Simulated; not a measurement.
**What ScBr3 (model cell, started as ReO3 type) distorts into**

Aim: this structure of ScBr3 (model cell, started as ReO3 type) is to be tested for unstable modes, and one is followed downhill.

Calculated with an electronic-structure code; DFT PBE, scalar-relativistic, plane waves, PAW.

The structure was built from a prototype and need not be the compound's stable phase.

## 1. Starting point

Symmetry: Pm-3m, No. 221, cubic system. Conventional cell: a = 5.303 Å, b = 5.303 Å, c = 5.303 Å, α = 90.00°, β = 90.00°, γ = 90.00°. Sc has 6 Br at 2.65 Å nearest. Nearest to Br lie 2 Sc at 2.65 Å. Farther neighbours and most contacts between anions are not listed.

Structure file:

```cif
data_structure
_symmetry_space_group_name_H-M 'Pm-3m'
_symmetry_Int_Tables_number 221
_cell_length_a 5.3027
_cell_length_b 5.3027
_cell_length_c 5.3027
_cell_angle_alpha 90.000
_cell_angle_beta 90.000
_cell_angle_gamma 90.000
_cell_volume 149.10
loop_
_atom_site_label
_atom_site_type_symbol
_atom_site_symmetry_multiplicity
_atom_site_Wyckoff_symbol
_atom_site_fract_x
_atom_site_fract_y
_atom_site_fract_z
_atom_site_occupancy
Sc1 Sc 1 a 0.00000 0.00000 0.00000 1
Br1 Br 3 d 0.50000 0.00000 0.00000 1
```

## 2. Phonons on a q mesh

The cell comes from relaxations at this level that are not shown. Stability and thermal properties need the whole zone. Linear response on a 2×2×2 q mesh gives force constants as far as a supercell of that size would, and the tensors from the zone-centre run are typed in so that the long-range dipole term is interpolated apart.

Input file input.yaml:

```yaml
crystal:
  lattice:
    - [5.3026677819, 0.0, 0.0]
    - [0.0, 5.3026677819, 0.0]
    - [0.0, 0.0, 5.3026677819]
  atoms:
    - { symbol: Sc, position: [0.0, 0.0, 0.0] }
    - { symbol: Br, position: [0.5, 0.0, 0.0] }
    - { symbol: Br, position: [0.0, 0.5, 0.0] }
    - { symbol: Br, position: [0.0, 0.0, 0.5] }
kpoints:
  mp_grid: { grid: [6, 6, 6] }
hamiltonian:
  xc: pbe
scf:
  occupations: { method: fixed }
output:
  eigenvalues: true
phonons:
  method: dfpt
  qmesh: [2, 2, 2]
  temperatures: { t_max: 1000, t_step: 50 }
  qpath:
    path:
      - [[0.0, 0.0, 0.0], [0.0, 0.5, 0.0], [0.5, 0.5, 0.0], [0.0, 0.0, 0.0], [0.5, 0.5, 0.5], [0.0, 0.5, 0.0]]
      - [[0.5, 0.5, 0.5], [0.5, 0.5, 0.0]]
    npoints: 10
  non_analytic_term:
    high_frequency_dielectric_tensor: [[4.3403, 0.0, 0.0], [0.0, 4.3403, 0.0], [0.0, 0.0, 4.3403]]
    born_effective_charges:
      - { species: Sc, tensor: [[5.1803, 0.0, 0.0], [0.0, 5.1803, 0.0], [0.0, 0.0, 5.1803]] }
      - { species: Br, tensor: [[-4.1901, 0.0, 0.0], [0.0, -0.4951, 0.0], [0.0, 0.0, -0.4951]] }
      - { species: Br, tensor: [[-0.4951, 0.0, 0.0], [0.0, -4.1901, 0.0], [0.0, 0.0, -0.4951]] }
      - { species: Br, tensor: [[-0.4951, 0.0, 0.0], [0.0, -0.4951, 0.0], [0.0, 0.0, -4.1901]] }
    source: "zone-centre run at this cell"
```

Launch:

```bash
$ dft run input.yaml --threads 4 --pin off --max-ram 7168MiB --backend cpu --events-out ev --progress --plain --runs-dir out
```

Numbers of over 12 decimals in the logs are rounded to 6 here.

The log of the run:

```text
Engine: dft, aarch64-unknown-linux-gnu
Pseudopotentials: kind: paw
Pseudopotential: Sc, paw, valence charge 11, recommended cutoff 420 eV (normal), Sc.paw
Pseudopotential: Br, paw, valence charge 7, recommended cutoff 420 eV (normal), Br.paw
Functional definition: PBE
  parameter kappa = 0.804
  parameter beta = 0.066725
  exchange = pbe_x(kappa = kappa, mu = beta*pi^2/3)
  correlation = pbe_c(beta = beta)
Crystal: 4 atoms, lattice volume = 149.102 Å³
Basis set: ecut = 420 eV, 2945 PW (Γ), exchange–correlation on 72×72×72 points (8 copies of the dense FFT grid, shifted against one another)
Bands: 20, of which v1, the nominal top of the filled ones, is band 16 counted from 1 (15 counted from 0)
Symmetry: 48 space group operations
k-points: 20 of 216
Non-local potential: Sc, projectors of the file, l = 0: 3, l = 1: 2, l = 2: 3, l = 3: 1
Non-local potential: Br, projectors of the file, l = 0: 2, l = 1: 2, l = 2: 2
PAW form: soft (Blöchl's): semilocal exchange-correlation on the pseudo side does not see the compensation charge
PAW one-centre angular grid: Sc, 590 points (default); XC on 64 Gauss nodes
PAW one-centre angular grid: Br, 110 points (default); XC on 64 Gauss nodes
Initial density: superposition of atomic densities (neutral atoms: chi_scale 0, normalization atom), corrected by the library's trained network
Initial wavefunctions: pseudopotential atomic-orbital guess
Functional: x = pbe(κ = 0.804, μ = 0.219515), c = pbe(β = 0.066725)
SCF iter   1: F=—  HF=-10491.669148 eV  |F-HF|=—  |Δ(HF+E_count)|=         —  Δρ=1.44e-3  dr2=6.16e-3  ethr=1.77e-3  ⟨swp⟩=4.7  Hψ=1821  notcnv=0  defer=24
preconditioner: auto → Resta (q_TF=auto, 2.111 Å⁻¹)  ε∞=5.0  [insulator: Δε(μ)=1.838 eV  Ē_g=7.482 eV  n_scr=26 (ndim 8)  ℏωp=14.9 eV  f_vac=0.214  ε∞_Penn≈5.0  vacuum switching on, ρ_ref=4.1e-3 e/Å³]
SCF iter   2: F=—  HF=-10491.669257 eV  |F-HF|=—  |Δ(HF+E_count)|=   1.09e-4  Δρ=4.38e-4  dr2=2.21e-4  ethr=1.93e-5  ⟨swp⟩=3.0  Hψ=826  notcnv=0  defer=36
SCF iter   3: F=—  HF=-10491.669231 eV  |F-HF|=—  |Δ(HF+E_count)|=   2.56e-5  Δρ=2.04e-4  dr2=8.43e-5  ethr=6.92e-7  ⟨swp⟩=2.0  Hψ=762  notcnv=0  defer=35
SCF iter   4: F=—  HF=-10491.669213 eV  |F-HF|=—  |Δ(HF+E_count)|=   1.77e-5  Δρ=7.20e-5  dr2=1.02e-5  ethr=2.64e-7  ⟨swp⟩=2.6  Hψ=607  notcnv=0  defer=27
SCF iter   5: F=—  HF=-10491.669209 eV  |F-HF|=—  |Δ(HF+E_count)|=   4.24e-6  Δρ=1.17e-5  dr2=5.35e-7  ethr=3.19e-8  ⟨swp⟩=3.0  Hψ=781  notcnv=0  defer=1
SCF iter   6: F=—  HF=-10491.669212 eV  |F-HF|=—  |Δ(HF+E_count)|=   2.48e-6  Δρ=2.24e-6  dr2=1.52e-8  ethr=1.67e-9  ⟨swp⟩=2.2  Hψ=538  notcnv=0
SCF iter   7: F=—  HF=-10491.669212 eV  |F-HF|=—  |Δ(HF+E_count)|=   4.92e-9  Δρ=4.43e-7  dr2=5.95e-10  ethr=4.76e-11  ⟨swp⟩=2.0  Hψ=558  notcnv=0
SCF iter   8: F=—  HF=-10491.669212 eV  |F-HF|=—  |Δ(HF+E_count)|=  4.00e-11  Δρ=9.20e-8  dr2=1.68e-11  ethr=1.86e-12  ⟨swp⟩=2.5  Hψ=598  notcnv=0
SCF iter   9: F=-10491.669212 eV  HF=-10491.669212 eV  |F-HF|=7.28e-12  |Δ(HF+E_count)|=  1.46e-11  Δρ=2.26e-8  dr2=1.01e-12  ethr=1.00e-12  ⟨swp⟩=8.0  Hψ=2283  notcnv=0
SCF 1 converged in 9 iterations: F = -10491.669212 eV  dr2 = 1.01e-12
  greatest PAW one-centre occupation: 0.998 electrons in one spin orbital (limit 2), on the Sc atom at site 0 (counted from 0), in its partial waves of l = 0
NSCF: frozen V_eff on 20 k-points
NSCF: frozen V_eff on 64 k-points
DFPT response loops at q = (0, 0, 0) (fractional): preconditioner auto → none (the input reference at scf.mixing.eps_inf says where Resta's filter doesn't serve); β = 0.50; Broyden in place of MSR1
NSCF: frozen V_eff on 128 k-points
DFPT response loops at q = (0, 0, -0.5) (fractional): mixed as the last ones told, above
NSCF: frozen V_eff on 128 k-points
DFPT response loops at q = (0, -0.5, -0.5) (fractional): mixed as the last ones told, above
NSCF: frozen V_eff on 128 k-points
DFPT response loops at q = (-0.5, -0.5, -0.5) (fractional): mixed as the last ones told, above
SCF converged after 9 iterations
Free energy (F): -10491.669212 eV
Harris-Foulkes:  -10491.669212 eV  (|F-HF|=7.28e-12)
Internal energy: -10491.669212 eV  (E = F + TS)
E sigma→0 (E₀):  -10491.669212 eV
Fermi energy:    1.064710 eV
--- Per-component energies (eV) ---
  E_band       = -347.576049
  E_kinetic    = 660.556053
  E_local      = -2340.940840  (includes V_loc(G=0)·N_el)
  E_nonlocal   = 290.458799
  E_hartree    = 815.755300
  E_xc         = -898.353577
  E_vxc        = -440.363049  (∫ρ·V_xc dr)
  E_paw        = -7693.988015  (= ΣΔE_a)
  E_vpaw       = -148.797635  (= ΣTr[D̂ρ^β])
  E_aug_tail   = 0.000009  (compensation charges beyond the density's cutoff)
  E_ewald      = -1325.156940
  E_smearing   = -0.000000  (= −TS)
  E_closure    = 0.000000  (closes the sum)
  Σ components = -10491.669212   (vs F -10491.669212, Δ=0.00e0)
--- Band table (eV; the first three rows and the last of 20) ---
  k-point 0: bands = [... 12 lower, 0.2857, 0.5027, 0.5027, 0.5027, 2.9688, 2.9688, 2.9688, 3.6700]
  k-point 1: bands = [... 12 lower, 0.1586, 0.2466, 0.4438, 0.4438, 2.9733, 3.2333, 3.2333, 3.6706]
  k-point 2: bands = [... 12 lower, -0.2159, 0.1707, 0.4247, 0.4247, 2.9823, 3.6719, 3.7102, 3.7102]
  k-point 19: bands = [... 12 lower, -1.4233, 1.0647, 1.0647, 1.0647, 4.2879, 4.2879, 4.2879, 6.5159]
--- Phonons (Γ-DFPT): 3 representative perturbations + reference (Σ response iterations 9) ---
  ASR residual: 5.752e-5 → 0.000e0 eV/Å²; symmetrization residual: 6.879e-6 eV/Å²
  ASR residual per site (eV/Å²): 5.75e-5 4.06e-5 4.06e-5 4.06e-5
  Γ frequencies (cm⁻¹): 0.00 0.00 0.00 44.54 44.54 44.54 45.22 45.22 45.22 148.70 148.70 148.70
--- Phonons (arbitrary-q DFPT): 4 irreducible q on the 2×2×2 mesh ---
  q = [0.0000, 0.0000, 0.0000] (star 1, of the zone-centre solve; hermiticity 3.12e-6, symmetrization 5.19e-13): -0.00 -0.00 0.00 44.54 44.54 44.54 45.22 45.22 45.22 148.70 148.70 148.70
  q = [0.0000, 0.0000, -0.5000] (star 3, 7 solved perturbations in 400 linear systems a pass and spin channel, the states on 64 of 216 k-point pairs; hermiticity 1.13e-6, symmetrization 1.04e-7): 31.33 31.33 47.26 54.42 54.42 55.45 55.45 58.94 145.99 145.99 187.54 236.64
  q = [0.0000, -0.5000, -0.5000] (star 3, 7 solved perturbations in 400 linear systems a pass and spin channel, the states on 64 of 216 k-point pairs; hermiticity 6.34e-7, symmetrization 2.21e-7): -33.23 53.48 53.48 55.33 55.33 62.47 82.04 123.93 143.17 200.46 239.69 239.69
  q = [-0.5000, -0.5000, -0.5000] (star 1, 3 solved perturbations in 144 linear systems a pass and spin channel, the states on 64 of 216 k-point pairs; hermiticity 3.12e-7, symmetrization 8.38e-8): -33.19 -33.19 -33.19 81.85 81.85 81.85 119.22 119.22 211.17 244.76 244.76 244.76
  sum rule: each row above includes the acoustic sum rule's correction from the zone centre's row sums; it moved no ω² by more than (0.59 cm⁻¹)²
  mesh force constants: q→R imaginary residual 2.16e-40; ASR residual 5.752e-5 → 0.000e0 eV/Å²; symmetrization residual 8.882e-15 eV/Å²
  interpolated dispersion: 63 rows × 12 modes
  density of states and harmonic sums: on the 12×12×12 q-mesh, interpolated from the force constants of a 2×2×2 supercell (with the dipole–dipole term of supplied tensors)
  largest difference from the sums on the solved wave vectors: F 1.49e-1 eV, S 2.01e-4 and C_V 5.12e-5 eV/K
  zero-point energy: 0.076147 eV/cell   skipped modes (ω ≤ 0): 58, of them read as no rigid motion or as one in doubt: 55 (5.278e-1 modes/cell left out, lowest -33.23 cm⁻¹)   left out of the sums: 4.41e-2 of the cell's modes: C_V's classical limit lies that fraction below 3 k_B per atom; for a crystal, a wire or a layer, F and S can be off by more, and a phonons.interpolated_qmesh denser along its periods is the remedy for the sampling
```

Elapsed: 69 s, on 4 threads of Arm Neoverse V2, shared host; peak memory 0.82 GiB; 4.5 min of CPU time.

Numbers from this step:

- gap on the k-mesh: 1.904 eV
- volume per atom: 37.28 Å³
- sum-rule residual before enforcement: 5.75e-5 eV/Å²
- lowest frequency on the path: -33.23 cm⁻¹
- point group: m-3m
- highest frequency on the path or at a solved wavevector: 280.1 cm⁻¹
- highest optical mode at the zone centre (no LO-TO term): 148.7 cm⁻¹
- lowest optical zone-centre mode: 44.54 cm⁻¹
- lowest mode on the q mesh (acoustic modes at Γ apart): -33.23 cm⁻¹

Frequencies (cm⁻¹) solved at each irreducible wavevector; negative means imaginary. Frequencies by wavevector, by row:

| q in reciprocal lattice units | star | mode 1 | mode 2 | mode 3 | mode 4 | mode 10 | mode 11 | mode 12 |
| --- | --- | --- | --- | --- | --- | --- | --- | --- |
| 0 0 0 | 1 | 0 | 0 | 0 | 44.5 | 148.7 | 148.7 | 148.7 |
| 0 0 -0.5 | 3 | 31.3 | 31.3 | 47.3 | 54.4 | 146 | 187.5 | 236.6 |
| 0 -0.5 -0.5 | 3 | -33.2 | 53.5 | 53.5 | 55.3 | 200.5 | 239.7 | 239.7 |
| -0.5 -0.5 -0.5 | 1 | -33.2 | -33.2 | -33.2 | 81.8 | 244.8 | 244.8 | 244.8 |

Interpolated from a 2×2×2 q mesh, with the LO-TO term (at Γ the limit along the path; where Γ stands inside the path, tables give the limit on arrival). The phonon branches at the labelled points (cm⁻¹):

| point | branch 1 | branch 2 | branch 3 | branch 4 | branch 9 | branch 10 | branch 11 | branch 12 |
| --- | --- | --- | --- | --- | --- | --- | --- | --- |
| Γ | 0 | 0 | 0 | 44 | 91 | 149 | 149 | 280 |
| halfway | 24 | 24 | 46 | 48 | 131 | 147 | 147 | 266 |
| X | 31 | 31 | 47 | 54 | 146 | 146 | 188 | 237 |
| halfway | 9 | 44 | 46 | 53 | 145 | 158 | 216 | 236 |
| M | -33 | 54 | 54 | 55 | 143 | 200 | 240 | 240 |
| halfway | 22 | 37 | 44 | 50 | 140 | 146 | 160 | 258 |
| Γ | 0 | 0 | 0 | 44 | 91 | 149 | 149 | 280 |
| halfway | 22 | 22 | 25 | 66 | 146 | 169 | 169 | 253 |
| R | -33 | -33 | -33 | 82 | 211 | 245 | 245 | 245 |
| halfway | -3 | 16 | 23 | 66 | 160 | 178 | 227 | 238 |
| X | 31 | 31 | 47 | 54 | 146 | 146 | 188 | 237 |
| jump to R | -33 | -33 | -33 | 82 | 211 | 245 | 245 | 245 |
| halfway | -33 | 11 | 11 | 75 | 173 | 217 | 242 | 242 |
| M | -33 | 54 | 54 | 55 | 143 | 200 | 240 | 240 |

Symmetry leaves 4 wavevectors to solve. The lowest mode among them, the acoustic zeros apart, lies at q = (0, -0.5, -0.5) and is imaginary, 33.2i cm⁻¹, so the energy falls along it.

## 3. The mode frozen in, largest atomic shift 0 Å

The mode followed lies at q = (0, -0.5, -0.5) with frequency 33.2i cm⁻¹, the softest among the wavevectors solved. At small amplitude the distorted cell has space group no. 127 by a symmetry search on the positions. The undistorted cell that holds it gives the zero of energy on the same k mesh.

System of this step: ScBr3 (model cell, started as ReO3 type). The structure is cubic, space group Pm-3m (No. 221). Conventional cell: a = 5.303 Å, b = 5.303 Å, c = 5.303 Å, α = 90.00°, β = 90.00°, γ = 90.00°. Nearest to Sc lie 6 Br at 2.65 Å. Nearest to Br lie 2 Sc at 2.65 Å. Br has 2 Sc at 2.65 Å nearest. Farther neighbours and most contacts between anions are not listed.

Input file input.yaml:

```yaml
crystal:
  lattice:
    - [-5.3026677819, 0.0, 0.0]
    - [0.0, -5.3026677819, -5.3026677819]
    - [0.0, -5.3026677819, 5.3026677819]
  atoms:
    - { symbol: Sc, position: [0.0, 0.5, 0.5] }
    - { symbol: Sc, position: [0.0, 0.0, 0.0] }
    - { symbol: Br, position: [0.5, 0.5, 0.5] }
    - { symbol: Br, position: [0.5, 0.0, 0.0] }
    - { symbol: Br, position: [0.0, 0.25, 0.25] }
    - { symbol: Br, position: [0.0, 0.75, 0.75] }
    - { symbol: Br, position: [0.0, 0.75, 0.25] }
    - { symbol: Br, position: [0.0, 0.25, 0.75] }
kpoints:
  mp_grid: { grid: [6, 4, 4] }
hamiltonian:
  xc: pbe
scf:
  occupations: { method: gaussian, width: 0.02 }
output:
  forces: true
  stress: true
  eigenvalues: true
```

The log of the run:

```text
[...]
Crystal: 8 atoms, lattice volume = 298.204 Å³
Basis set: ecut = 420 eV, 5913 PW (Γ), exchange–correlation on 72×108×108 points (8 copies of the dense FFT grid, shifted against one another)
Bands: 40, of which v1, the nominal top of the filled ones, is band 32 counted from 1 (31 counted from 0)
Symmetry: 32 space group operations
[...]
k-points: 24 of 96
[...]
k-point 0: bands = [... 28 lower, 0.5028, 0.5028, 0.5028, 1.0583, 2.9689, 2.9689, 2.9689, 3.6700, ... 3 higher]
  k-point 1: bands = [... 28 lower, 0.2911, 0.3777, 0.4051, 0.8917, 3.1200, 3.1383, 3.2438, 3.7709, ... 3 higher]
  k-point 2: bands = [... 28 lower, 0.0878, 0.0878, 0.5780, 0.5780, 3.4649, 3.4649, 3.5003, 3.5003, ... 3 higher]
  k-point 23: bands = [... 28 lower, -0.1686, -0.1686, 1.0582, 1.0582, 3.9410, 3.9410, 3.9411, 3.9411, ... 3 higher]
[key lines of the parts left out:]
SCF converged after 6 iterations
Free energy (F): -20983.338368 eV
Fermi energy:    2.016860 eV
P = ⅓ Tr σ = 0.0033 GPa (0.033 kbar)
```

The job ended after 3.6 s (4 threads; peak memory 0.75 GiB; 13 s of CPU time).

Numbers from this step:

```
pressure                         : 0.003283 GPa
energy from the undistorted cell : 0 meV/atom
```

At this level the gap is 1.90 eV on the k-mesh of the self-consistent run, which can miss the band edges.

## 4. The mode frozen in, largest atomic shift 0.6 Å

The atoms are moved along the unstable eigenvector, the largest shift by 0.6 Å, with the cell fixed.

input.yaml, the sections that differ from step 3:

```yaml
crystal:
  lattice:
    - [-5.3026677819, 0.0, 0.0]
    - [0.0, -5.3026677819, -5.3026677819]
    - [0.0, -5.3026677819, 5.3026677819]
  atoms:
    - { symbol: Sc, position: [0.0, 0.5, 0.5] }
    - { symbol: Sc, position: [0.0, 0.0, 0.0] }
    - { symbol: Br, position: [0.5, 0.5, 0.5] }
    - { symbol: Br, position: [0.5, 0.0, 0.0] }
    - { symbol: Br, position: [0.0, 0.1934247039, 0.3065752961] }
    - { symbol: Br, position: [0.0, 0.8065752961, 0.6934247039] }
    - { symbol: Br, position: [0.0, 0.6934247039, 0.1934247039] }
    - { symbol: Br, position: [0.0, 0.3065752961, 0.8065752961] }
# kpoints, hamiltonian, scf, output: as in step 3
```

The log of the run:

```text
[...]
Crystal: 8 atoms, lattice volume = 298.204 Å³
Basis set: ecut = 420 eV, 5913 PW (Γ), exchange–correlation on 72×108×108 points (8 copies of the dense FFT grid, shifted against one another)
Bands: 40, of which v1, the nominal top of the filled ones, is band 32 counted from 1 (31 counted from 0)
Symmetry: 16 space group operations
[...]
k-points: 24 of 96
[...]
k-point 0: bands = [... 28 lower, 0.5004, 0.5197, 0.6290, 0.6290, 2.9608, 2.9608, 3.0680, 3.4507, ... 3 higher]
  k-point 1: bands = [... 28 lower, 0.2717, 0.4008, 0.5747, 0.6184, 3.0885, 3.0971, 3.2818, 3.6588, ... 3 higher]
  k-point 2: bands = [... 28 lower, 0.1757, 0.1757, 0.6062, 0.6062, 3.3796, 3.3796, 3.3969, 3.3969, ... 3 higher]
  k-point 23: bands = [... 28 lower, -0.0082, -0.0082, 1.0096, 1.0096, 3.5373, 3.5373, 3.9063, 3.9063, ... 3 higher]
[key lines of the parts left out:]
SCF converged after 7 iterations
Free energy (F): -20983.437762 eV
Fermi energy:    2.004406 eV
P = ⅓ Tr σ = -1.4019 GPa (-14.019 kbar)
```

Elapsed: 3.6 s, on 4 threads; peak memory 0.75 GiB; 14 s of CPU time.

Numbers from this step:

| Property | Result |
| --- | --- |
| pressure | -1.402 GPa |
| gap on the k-mesh | 1.913 eV |
| energy from the undistorted cell | -12.42 meV/atom |

The energy, extrapolated to zero smearing, is -12.42 meV/atom against the undistorted cell.

The run ends at a pressure of -1.40 GPa, with forces up to 0.027 eV/Å.

## 5. Energy along the mode, all amplitudes (two of the runs are shown above)

An imaginary frequency means negative curvature, so the energy should fall and then rise again as anharmonic terms take over.

This step gave:

| Item | Value |
| --- | --- |
| depth at the lowest point sampled | 12.42 meV/atom |
| largest atomic shift at that point | 0.6 Å |

Table of energy from the parent by largest atomic shift:

| largest atomic shift (Å) | energy from the parent (meV/atom) |
| --- | --- |
| 0.000 | 0 |
| 0.040 | -0.129 |
| 0.080 | -0.514 |
| 0.140 | -1.54 |
| 0.220 | -3.62 |
| 0.320 | -6.94 |
| 0.450 | -11.1 |
| 0.600 | -12.4 |

Displacement at unit largest shift by atom:

| atom | x (Å) | y (Å) | z (Å) | size |
| --- | --- | --- | --- | --- |
| Sc1 | 0.00 | 0.00 | 0.00 | 0.00 |
| Sc2 | 0.00 | 0.00 | 0.00 | 0.00 |
| Br3 | 0.00 | 0.00 | 0.00 | 0.00 |
| Br4 | 0.00 | 0.00 | 0.00 | 0.00 |
| Br5 | 0.00 | 0.00 | 1.00 | 1.00 |
| Br6 | 0.00 | 0.00 | -1.00 | 1.00 |
| Br7 | 0.00 | 1.00 | 0.00 | 1.00 |
| Br8 | 0.00 | -1.00 | 0.00 | 1.00 |

The lowest of the steps tried is the last one, at 0.6 Å, 12.4 meV/atom below the parent; the bottom of the well need not coincide with a step.

[end of part 1 of 3]

[Logs are printed without paths, hosts, clocks, repeated set-up lines and the standing remarks that a program may print on its own settings, such as how far it seeks lower states.]

[Hosts, paths, dates, database ids (printed as entryN), source tags and the programs' standing remarks are cut or masked in the printed files.]
